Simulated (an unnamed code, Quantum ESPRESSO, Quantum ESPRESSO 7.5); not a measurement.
# Band edges of 1T-NiS2, 1 layer under strain

Aim: band edges, gap and stiffness of 1T-NiS2, 1 layer under biaxial strain.

Calculated with Quantum ESPRESSO 7.5; plane-wave DFT, PBE, GBRV ultrasoft pseudopotentials (geometry by the unnamed code with PAW datasets; geometry under PBE).

**1. Set-up**

The cell holds 3 atoms: 2 S and 1 Ni. Its edges and angles: a = 3.350 Å, b = 3.350 Å, c = 17.037 Å, α = 90.0°, β = 90.0°, γ = 120.0°. It derives from NiS2. Vacuum lies along c.

**2. Relaxation with the unnamed code**

The geometry comes first, from a plane-wave PAW code, so that the later runs on this slab share one structure.

File input.yaml:

```yaml
crystal:
  lattice:
    - [3.35, 0.0, 0.0]
    - [-1.675, 2.9011851027, 0.0]
    - [0.0, 0.0, 17.0374127384]
  atoms:
    - { symbol: S, position: [0.6666666667, 0.3333333333, 0.4402076838] }
    - { symbol: Ni, position: [0.0, 0.0, 0.5] }
    - { symbol: S, position: [0.3333333333, 0.6666666667, 0.5597923162] }
kpoints:
  mp_grid: { grid: [12, 12, 1] }
hamiltonian:
  xc: pbe
scf:
  occupations: { method: fermi_dirac, width: 0.05 }
  convergence: { dr2_threshold: 1.0e-08 }
efield:
  axis: 3
  dipole_correction: true
  ramp_position: 0.97
  ramp_width: 0.04
relax:
  f_tol: 0.01
  cell: { fix: [c, alpha, beta] }
output:
  write_potential: true
  write_density: true
  volumetric_format: npy
```

Launch:

```bash
dft run input.yaml --threads 4 --pin off --max-ram 8192MiB --backend cpu --events-out ev --progress --plain --runs-dir out
```

Numbers of over 12 decimals in the logs are rounded to 6 here.

What it wrote:

```text
Warning: relax.cell: scf.convergence.dr2_threshold = 1e-8 eV is looser than the 3e-10 eV advised for a relaxation that steers and ends on the stress (1e-10 eV for each atom of the cell: 3). What an SCF threshold leaves in a stress goes as its square root, and in the free energy as the threshold itself, and one threshold admits the most on a small cell: [figures from the program's tests cut] Set scf.convergence.dr2_threshold to 3e-10 eV or tighter. The threshold is an SCF's pass mark: one that does not reach it within its budget of iterations ends unconverged, or closes short of it on a stop that the run arms, and scf.convergence.dr2_threshold's page says what that costs each kind of run
Engine: dft, aarch64-unknown-linux-gnu
Pseudopotentials: kind: paw
Pseudopotential: S, paw, valence charge 6, recommended cutoff 420 eV (normal), S.paw
Pseudopotential: Ni, paw, valence charge 18, recommended cutoff 420 eV (normal), Ni.paw
Functional definition: PBE
  parameter kappa = 0.804
  parameter beta = 0.066725
  exchange = pbe_x(kappa = kappa, mu = beta*pi^2/3)
  correlation = pbe_c(beta = beta)
Crystal: 3 atoms, lattice volume = 165.586 Å³
Basis set: ecut = 420 eV, 3273 PW (Γ), exchange–correlation on 48×48×240 points (8 copies of the dense FFT grid, shifted against one another)
Bands: 19, of which v1, the nominal top of the filled ones, is band 15 counted from 1 (14 counted from 0)
Symmetry: 6 space group operations
k-points: 19 of 144 (time reversal used)
Non-local potential: S, projectors of the file, l = 0: 2, l = 1: 2, l = 2: 2
Non-local potential: Ni, projectors of the file, l = 0: 3, l = 1: 2, l = 2: 3, l = 3: 1
PAW form: soft (Blöchl's): semilocal exchange-correlation on the pseudo side does not see the compensation charge
PAW one-centre angular grid: S, 110 points (default); XC on 64 Gauss nodes
PAW one-centre angular grid: Ni, 590 points (default); XC on 64 Gauss nodes
Initial density: superposition of atomic densities (neutral atoms: chi_scale 0, normalization atom), corrected by the library's trained network
Initial wavefunctions: pseudopotential atomic-orbital guess
Functional: x = pbe(κ = 0.804, μ = 0.219515), c = pbe(β = 0.066725)
SCF iter   1: F=—  HF=-7644.261297 eV  |F-HF|=—  |Δ(HF+E_count)|=         —  Δρ=3.83e-3  dr2=1.80e-2  ethr=1.77e-3  p=0.000 e·Å  D=1.44e-4 V/Å  ΔV_dip=-0.00 eV  dr2_dipole=5.32e-8  V_vac-E_F(+/−)=5.51/5.51 eV  ⟨swp⟩=8.6  Hψ=2339  notcnv=0
efield: sawtooth ramp at fractional position 0.9700 (set: `efield.ramp_position`, or a place that a band, a saddle search or an elastic batch's reference lends), width 0.0400; the density the first Hamiltonian is built on has a dipole p = 0.000 e·Å; the dipole correction subtracts the counter field D = 1.44e-4 V/Å, which shifts the + side's vacuum level by -0.00 eV against the − side's; the planar-averaged density in the ramp window peaks in size at 1.9e-5 e/Å³
preconditioner: auto → none  [insulator: Δε(μ)=0.510 eV  Ē_g=9.021 eV  σ=0.050 eV  W_gap=0.99  n_scr=10 (ndim 8)  ℏωp=13.5 eV  f_vac=0.679  D(μ)=0.03/eV (n_scr^D=0)  ε∞_Penn≈3.3]
SCF iter   2: F=—  HF=-7644.278384 eV  |F-HF|=—  |Δ(HF+E_count)|=   1.71e-2  Δρ=1.20e-2  dr2=1.92e-1  ethr=5.99e-5  p=-0.000 e·Å  D=-2.62e-5 V/Å  ΔV_dip=0.00 eV  dr2_dipole=2.04e-7  V_vac-E_F(+/−)=5.48/5.48 eV  ⟨swp⟩=3.3  Hψ=1077  notcnv=0
SCF iter   3: F=—  HF=-7644.260775 eV  |F-HF|=—  |Δ(HF+E_count)|=   1.76e-2  Δρ=3.16e-3  dr2=1.20e-2  ethr=5.99e-5  p=0.000 e·Å  D=5.57e-5 V/Å  ΔV_dip=-0.00 eV  dr2_dipole=2.61e-8  V_vac-E_F(+/−)=5.37/5.37 eV  ⟨swp⟩=2.5  Hψ=712  notcnv=0
SCF iter   4: F=—  HF=-7644.260000 eV  |F-HF|=—  |Δ(HF+E_count)|=   7.75e-4  Δρ=3.34e-4  dr2=2.16e-4  ethr=4.01e-5  p=-0.000 e·Å  D=-3.95e-6 V/Å  ΔV_dip=0.00 eV  dr2_dipole=3.20e-9  V_vac-E_F(+/−)=5.31/5.31 eV  ⟨swp⟩=2.1  Hψ=551  notcnv=0
SCF iter   5: F=—  HF=-7644.260016 eV  |F-HF|=—  |Δ(HF+E_count)|=   1.61e-5  Δρ=8.67e-5  dr2=8.86e-6  ethr=7.21e-7  p=0.000 e·Å  D=4.51e-5 V/Å  ΔV_dip=-0.00 eV  dr2_dipole=1.28e-7  V_vac-E_F(+/−)=5.31/5.31 eV  ⟨swp⟩=2.0  Hψ=541  notcnv=0
SCF iter   6: F=—  HF=-7644.259981 eV  |F-HF|=—  |Δ(HF+E_count)|=   3.48e-5  Δρ=4.57e-5  dr2=6.86e-6  ethr=2.95e-8  p=-0.000 e·Å  D=-1.79e-4 V/Å  ΔV_dip=0.00 eV  dr2_dipole=1.36e-6  V_vac-E_F(+/−)=5.30/5.30 eV  ⟨swp⟩=2.0  Hψ=573  notcnv=0
SCF iter   7: F=—  HF=-7644.259986 eV  |F-HF|=—  |Δ(HF+E_count)|=   5.23e-6  Δρ=6.14e-5  dr2=4.05e-5  ethr=2.29e-8  p=0.000 e·Å  D=4.34e-4 V/Å  ΔV_dip=-0.01 eV  dr2_dipole=9.36e-6  V_vac-E_F(+/−)=5.29/5.30 eV  ⟨swp⟩=2.2  Hψ=540  notcnv=0  recentre
SCF iter   8: F=—  HF=-7644.259982 eV  |F-HF|=—  |Δ(HF+E_count)|=   4.13e-6  Δρ=6.94e-6  dr2=9.93e-8  ethr=2.29e-8  p=-0.000 e·Å  D=-2.17e-5 V/Å  ΔV_dip=0.00 eV  dr2_dipole=6.13e-9  V_vac-E_F(+/−)=5.30/5.30 eV  ⟨swp⟩=2.0  Hψ=492  notcnv=0
SCF iter   9: F=—  HF=-7644.259982 eV  |F-HF|=—  |Δ(HF+E_count)|=   4.62e-8  Δρ=5.85e-6  dr2=2.92e-8  ethr=3.31e-10  p=-0.000 e·Å  D=-1.47e-5 V/Å  ΔV_dip=0.00 eV  dr2_dipole=3.45e-11  V_vac-E_F(+/−)=5.30/5.30 eV  ⟨swp⟩=2.8  Hψ=754  notcnv=0
SCF iter  10: F=-7644.259982 eV  HF=-7644.259982 eV  |F-HF|=4.04e-10  |Δ(HF+E_count)|=   4.72e-9  Δρ=9.05e-7  dr2=8.67e-10  ethr=3.33e-11  p=-0.000 e·Å  D=-1.12e-5 V/Å  ΔV_dip=0.00 eV  dr2_dipole=1.55e-12  V_vac-E_F(+/−)=5.30/5.30 eV  ⟨swp⟩=9.7  Hψ=2523  notcnv=0
SCF 1 converged in 10 iterations: F = -7644.259982 eV  dr2 = 8.67e-10
  greatest PAW one-centre occupation: 1.000 electrons in one spin orbital (limit 2), on the Ni atom at site 1 (counted from 0), in its partial waves of l = 1
relax step   1: F+E_penalty+E_count = -7644.25998209 eV  Δ(F+E_penalty+E_count) = +0.000e0 eV  max|allowed force component| = 2.003e0 eV/Å  Δτ_max = 0.0000 Å  P = +3.501 GPa  Ω = 165.586 Å³  fix = [c, alpha, beta]  reactions: c +3.950 GPa  (10 SCF iters, accepted)
Crystal: 3 atoms, lattice volume = 162.743 Å³
Basis set: ecut = 420 eV, 3189 PW (Γ), exchange–correlation on 48×48×240 points (8 copies of the dense FFT grid, shifted against one another)
Initial density: handed on by an earlier stage of this run
Initial wavefunctions: those handed on with the density
iter 1 solved again at ethr=1.12e-4 eV; its pass at ethr=3.10e-3 eV (dr2=3.37e-2 eV) is discarded
SCF iter   1: F=—  HF=-7644.528587 eV  |F-HF|=—  |Δ(HF+E_count)|=         —  Δρ=7.81e-3  dr2=3.41e-2  ethr=1.12e-4  p=-0.000 e·Å  D=-1.13e-5 V/Å  ΔV_dip=0.00 eV  dr2_dipole=2.32e-13  V_vac-E_F(+/−)=5.53/5.53 eV  ⟨swp⟩=1.9  Hψ=2570  notcnv=0
[...]
SCF iter   5: F=—  HF=-7644.549182 eV  |F-HF|=—  |Δ(HF+E_count)|=   3.40e-5  Δρ=6.19e-5  dr2=5.06e-6  ethr=1.78e-7  p=-0.000 e·Å  D=-8.95e-5 V/Å  ΔV_dip=0.00 eV  dr2_dipole=5.02e-7  V_vac-E_F(+/−)=5.53/5.53 eV  ⟨swp⟩=2.4  Hψ=560  notcnv=0
SCF iter   6: F=—  HF=-7644.549162 eV  |F-HF|=—  |Δ(HF+E_count)|=   2.04e-5  Δρ=9.52e-5  dr2=1.15e-4  ethr=1.69e-8  p=0.001 e·Å  D=5.70e-4 V/Å  ΔV_dip=-0.01 eV  dr2_dipole=2.85e-5  V_vac-E_F(+/−)=5.52/5.53 eV  ⟨swp⟩=2.2  Hψ=562  notcnv=0
SCF iter   7: F=—  HF=-7644.549152 eV  |F-HF|=—  |Δ(HF+E_count)|=   1.02e-5  Δρ=8.67e-6  dr2=1.29e-7  ethr=1.69e-8  p=-0.000 e·Å  D=-2.49e-5 V/Å  ΔV_dip=0.00 eV  dr2_dipole=1.30e-8  V_vac-E_F(+/−)=5.53/5.53 eV  ⟨swp⟩=2.0  Hψ=520  notcnv=0
SCF iter   8: F=—  HF=-7644.549152 eV  |F-HF|=—  |Δ(HF+E_count)|=   1.04e-9  Δρ=5.53e-6  dr2=3.36e-8  ethr=4.30e-10  p=-0.000 e·Å  D=-1.43e-5 V/Å  ΔV_dip=0.00 eV  dr2_dipole=3.30e-13  V_vac-E_F(+/−)=5.53/5.53 eV  ⟨swp⟩=2.0  Hψ=568  notcnv=0
SCF iter   9: F=-7644.549152 eV  HF=-7644.549152 eV  |F-HF|=4.07e-10  |Δ(HF+E_count)|=  5.62e-10  Δρ=6.81e-7  dr2=5.24e-10  ethr=3.33e-11  p=-0.000 e·Å  D=-1.14e-5 V/Å  ΔV_dip=0.00 eV  dr2_dipole=2.20e-12  V_vac-E_F(+/−)=5.53/5.53 eV  ⟨swp⟩=9.0  Hψ=2421  notcnv=0
SCF 3 converged in 9 iterations: F = -7644.549152 eV  dr2 = 5.24e-10
relax step   3: F+E_penalty+E_count = -7644.54915167 eV  Δ(F+E_penalty+E_count) = -2.663e-2 eV  max|allowed force component| = 7.716e-2 eV/Å  Δτ_max = 0.0302 Å  P = +0.274 GPa  Ω = 164.292 Å³  energy of the carried Pulay correction = +5.977e-5 eV  fix = [c, alpha, beta]  reactions: c +0.178 GPa  (9 SCF iters, accepted)
[...]
relax step   4: F+E_penalty+E_count = -7644.55028397 eV  Δ(F+E_penalty+E_count) = -1.132e-3 eV  max|allowed force component| = 4.372e-3 eV/Å  Δτ_max = 0.0017 Å  P = +0.023 GPa  Ω = 165.248 Å³  energy of the carried Pulay correction = +1.558e-5 eV  fix = [c, alpha, beta]  reactions: c +0.012 GPa  (8 SCF iters, accepted)
Initial wavefunctions: pseudopotential atomic-orbital guess (no wavefunctions were taken with the density)
iter 1 solved again at ethr=2.37e-6 eV; its pass at ethr=3.10e-3 eV (dr2=7.10e-4 eV) is discarded
SCF iter   1: F=—  HF=-7644.550356 eV  |F-HF|=—  |Δ(HF+E_count)|=         —  Δρ=3.74e-6  dr2=2.71e-8  ethr=2.37e-6  p=-0.000 e·Å  D=-1.27e-5 V/Å  ΔV_dip=0.00 eV  dr2_dipole=7.34e-12  V_vac-E_F(+/−)=5.54/5.54 eV  ⟨swp⟩=3.3  Hψ=3277  notcnv=0
efield: sawtooth ramp at fractional position 0.9700 (set: `efield.ramp_position`, or a place that a band, a saddle search or an elastic batch's reference lends), width 0.0400; the density the first Hamiltonian is built on has a dipole p = -0.000 e·Å; the dipole correction subtracts the counter field D = -1.27e-5 V/Å, which shifts the + side's vacuum level by +0.00 eV against the − side's; the planar-averaged density in the ramp window peaks in size at 1.8e-5 e/Å³
eigensolver tolerance schedule: the retry pair's looser diagonalisation over-reported the residual by 26189.27 of it (diagonalisation noise at an unbounded share of the residual, at the tolerance the schedule requests for it); recorded, not acted on — ethr = c·dr2/N_el stays at c = 1.0e-1
preconditioner: auto → none  [insulator: Δε(μ)=0.620 eV  Ē_g=8.576 eV  σ=0.050 eV  W_gap=0.99  n_scr=10 (ndim 8)  ℏωp=13.5 eV  f_vac=0.663  D(μ)=0.01/eV (n_scr^D=0)  ε∞_Penn≈3.5]
SCF iter   2: F=—  HF=-7644.550273 eV  |F-HF|=—  |Δ(HF+E_count)|=   8.25e-5  Δρ=1.52e-5  dr2=3.89e-7  ethr=9.04e-11  p=-0.000 e·Å  D=-1.07e-5 V/Å  ΔV_dip=0.00 eV  dr2_dipole=2.23e-10  V_vac-E_F(+/−)=5.54/5.54 eV  ⟨swp⟩=4.5  Hψ=1179  notcnv=0
SCF iter   3: F=—  HF=-7644.550273 eV  |F-HF|=—  |Δ(HF+E_count)|=   3.58e-8  Δρ=3.78e-6  dr2=1.73e-8  ethr=9.04e-11  p=-0.000 e·Å  D=-1.30e-5 V/Å  ΔV_dip=0.00 eV  dr2_dipole=4.02e-11  V_vac-E_F(+/−)=5.54/5.54 eV  ⟨swp⟩=2.8  Hψ=716  notcnv=0
SCF iter   4: F=-7644.550273 eV  HF=-7644.550273 eV  |F-HF|=1.96e-9  |Δ(HF+E_count)|=   2.34e-9  Δρ=1.29e-6  dr2=3.14e-9  ethr=3.33e-11  p=-0.000 e·Å  D=-1.18e-5 V/Å  ΔV_dip=0.00 eV  dr2_dipole=2.77e-11  V_vac-E_F(+/−)=5.54/5.54 eV  ⟨swp⟩=9.2  Hψ=2799  notcnv=0
SCF 5 converged in 4 iterations: F = -7644.550273 eV  dr2 = 3.14e-9
relax step   5: F+E_penalty+E_count = -7644.55027302 eV  Δ(F+E_penalty+E_count) = +1.095e-5 eV  max|allowed force component| = 4.381e-3 eV/Å  Δτ_max = 0.0000 Å  P = +0.021 GPa  Ω = 165.248 Å³  fix = [c, alpha, beta]  reactions: c +0.010 GPa  stress off target by 2.67e-2 GPa on what of the cell is left free  SCF on the basis re-selected at this cell (its energy is not comparable with the rows above)  (4 SCF iters)
basis re-selected at this cell: Δ(F+E_penalty+E_count) = +1.095e-5 eV, ΔP = -0.001 GPa vs the last step (what re-selecting the basis moved, of the pressure what is left beyond the Pulay correction that the steps carried, after the strain that the cell walked since its last selection, with what the two solves' SCF thresholds leave and, on support functions, any second-order correction that the steps lacked; it is no m [...]
SCF converged after 4 iterations
Free energy (F): -7644.550273 eV
Harris-Foulkes:  -7644.550273 eV  (|F-HF|=1.96e-9)
Internal energy: -7644.550125 eV  (E = F + TS)
E sigma→0 (E₀):  -7644.550199 eV
Entropy (-TS):   -0.000148 eV (-0.049 meV/atom)
Fermi energy:    -1.197945 eV
Dipole field:    D = -0.000020 V/Å  (p = -0.000018 e·Å, saw-weighted, corrected)
Work function:   Φ+ = 5.5429 eV   Φ− = 5.5426 eV
Levels:          The Fermi level and band energies are counted from a zero that moves with the ramp; work functions are not
--- Per-component energies (eV) ---
  E_band       = -741.837240
  E_kinetic    = 493.327731
  E_local      = -20853.792155  (includes V_loc(G=0)·N_el)
  E_nonlocal   = 687.484368
  E_hartree    = 9870.614700
  E_xc         = -278.434720
  E_vxc        = -283.463186  (∫ρ·V_xc dr)
  E_paw        = -2825.628830  (= ΣΔE_a)
  E_vpaw       = -526.619129  (= ΣTr[D̂ρ^β])
  E_aug_tail   = 0.000502  (compensation charges beyond the density's cutoff)
  E_efield     = 0.000000  (sawtooth field / dipole correction)
  E_vefield    = 0.000100  (∫n·V_field dr)
  E_ewald      = 5261.878279
  E_smearing   = -0.000148  (= −TS)
  E_closure    = 0.000000  (closes the sum)
  Σ components = -7644.550273   (vs F -7644.550273, Δ=0.00e0)
--- Forces (eV/Å), atoms counted from 1 ---
  atom   1  S      0.00000000    -0.00000000    -0.00437961
  atom   2  Ni    -0.00000000    -0.00000000     0.00000457
  atom   3  S     -0.00000000     0.00000000     0.00437777
  max |Σ_I F_I| component: 2.73e-6 eV/Å
--- Stress (GPa, compression-positive) ---
        0.026665       0.000000      -0.000000
       -0.000000       0.026665       0.000000
       -0.000000       0.000000       0.010105
  P = ⅓ Tr σ = 0.0211 GPa (0.211 kbar)
--- Band table (eV; the first three rows and the last of 19) ---
  k-point 0: bands = [... 11 lower, -2.7745, -2.2006, -1.4727, -1.4727, 0.3974, 0.3974, 3.7171, 3.9677]
  k-point 1: bands = [... 11 lower, -2.8789, -2.0726, -1.7503, -1.5558, 0.0428, 0.3442, 3.8558, 4.1037]
  k-point 2: bands = [... 11 lower, -3.1815, -2.2230, -1.8190, -1.7831, -0.6537, 0.2551, 4.2221, 4.4186]
  k-point 18: bands = [... 11 lower, -4.3617, -3.6684, -2.8709, -2.8709, -0.5886, -0.5886, 5.5459, 7.2352]
--- Relaxed structure (4 steps of the walk, 4 accepted, 1 SCFs on fresh bases) ---
  F+E_penalty+E_count = -7644.55027302 eV   max|allowed force component| = 4.381e-3 eV/Å   (the final SCF, on the basis selected at the relaxed cell)
  cell:  # Å, volume = 165.2480 Å³
    - [3.346578, 0.0, 0]
    - [-1.673289, 2.898222, 0]
    - [0, 0, 17.0374127384]
  atoms:
    - { symbol: S, position: [0.666667, 0.333333, 0.431306] }
    - { symbol: Ni, position: [0, 0, 0.500000] }
    - { symbol: S, position: [0.333333, 0.666667, 0.568694] }
```

Wall time 7.8 s (4 threads of Arm Neoverse V1, shared host); peak memory 0.44 GiB; 28 s of CPU time.

Step by step:

```csv
step,energy less that of the first step (eV),largest force component (eV/Å),pressure (GPa),volume (Å³)
1,0.0000,2.0033,3.50,165.59
2,-0.2625,0.5467,1.32,162.74
3,-0.2892,0.0772,0.27,164.29
4,-0.2903,0.0044,0.02,165.25
5*,-0.2903,0.0044,0.02,165.25
```

Relaxation steps marked * repeat the geometry before them on a plane-wave basis chosen anew for their cell, so energy and pressure can jump there.

```
cell as run  before  after  change
      a (Å)   3.350  3.347  -0.1 %
      b (Å)   3.350  3.347  -0.1 %
```

The atoms that moved most (Å, along periodic axes as changes of fractional coordinates times the final cell, across vacuum about the mean position):

```csv
atom,dx,dy,dz,length
S3,0.000,0.000,0.152,0.152
S1,0.000,0.000,-0.152,0.152
```

The relaxed structure:

```cif
data_structure
_symmetry_space_group_name_H-M 'P 1'
_symmetry_Int_Tables_number 1
_cell_length_a 3.3466
_cell_length_b 3.3466
_cell_length_c 17.0374
_cell_angle_alpha 90.000
_cell_angle_beta 90.000
_cell_angle_gamma 120.000
_cell_volume 165.25
loop_
_atom_site_label
_atom_site_type_symbol
_atom_site_fract_x
_atom_site_fract_y
_atom_site_fract_z
_atom_site_occupancy
S1 S 0.66667 0.33333 0.43131 1
Ni2 Ni 0.00000 0.00000 0.50000 1
S3 S 0.33333 0.66667 0.56869 1
```

This step gave:

| Property | Result |
| --- | --- |
| free energy | -7644.5503 eV |
| energy at zero smearing | -7644.5502 eV |
| Fermi energy | -1.198 eV |
| gap by band count | 0.6201 eV |
| symmetry operations | 6 |
| dipole along the normal | -1.78e-5 e·Å |
| vacuum level at the upper face over a Fermi level inside the gap | 5.543 eV |
| vacuum level at the lower face over a Fermi level inside the gap | 5.543 eV |

[end of part 1 of 2]

[Logs are printed without paths, hosts, clocks, repeated set-up lines and the standing remarks that a program may print on its own settings, such as how far it seeks lower states.]

[Hosts, paths, dates, database ids (printed as entryN), source tags and the programs' standing remarks are cut or masked in the printed files.]

[Maps of the electrostatic potential energy from the unnamed code leave out the sawtooth potential of an applied field or a dipole correction, so their vacuum need not be flat; planar profiles and work functions include it.]
